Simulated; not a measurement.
Rows from a G0W0 calculation on PtSSe/PtSSe (1T bilayer) (G0W0 on PBEsol, plane waves, PAW; PAW set soft_1; 6×6×1 mesh, 265 empty bands, screening to 41 eV, PAW set soft_1 files), in eV. Spin-orbit coupling is left out.

| row | k | band | start | Σx | Σc at the solution | Vxc |
| --- | --- | --- | --- | --- | --- | --- |
| A | (0.333, 0.333, 0.000) | c1 | -4.082 | -16.355 | -2.745 | -19.894 |
| B | (0.333, 0.333, 0.000) | c2 | -3.774 | -15.517 | -2.836 | -19.140 |
| C | (0.000, 0.167, 0.000) | c1 | -3.890 | -16.065 | -2.447 | -19.273 |
| D | (0.000, 0.167, 0.000) | c2 | -3.682 | -16.282 | -2.590 | -19.669 |
| E | (0.000, 0.167, 0.000) | v1 | -5.074 | -20.370 | 2.140 | -18.382 |
| F | (0.333, 0.333, 0.000) | v1 | -6.131 | -25.133 | 3.469 | -21.757 |

Q: Work out each quasiparticle level and how far it moved.

The quasiparticle equation reads E = start + Σx + Σc(E) − Vxc.

| row | E (eV) | shift (eV) |
| --- | --- | --- |
| A | -3.289 | +0.794 |
| B | -2.986 | +0.787 |
| C | -3.128 | +0.762 |
| D | -2.885 | +0.797 |
| E | -4.923 | +0.151 |
| F | -6.038 | +0.093 |

The gap over the computed points goes from 0.99 eV to 1.63 eV.

Limits: not at the basis limit; coarse mesh for a sheet; no spin polarisation; d states lean on the start; no spin-orbit coupling.

Run time: 63 s on 8 threads of Arm Neoverse V1, shared host (G0W0, PBEsol, PtSeS, 6 atoms, k-mesh 6×6×1, cutoff 420 eV, 265 empty bands, screening cutoff 41 eV, contour deformation).

[Runs of the session that timed out or met a known fault of the program may be left out.]

[Cells called generated may have been cut or substituted from an entry of the Crystallography Open Database or the Materials Project.]

[Hosts, paths, dates, database ids (printed as entryN), source tags and the programs' standing remarks are cut or masked in the printed files.]
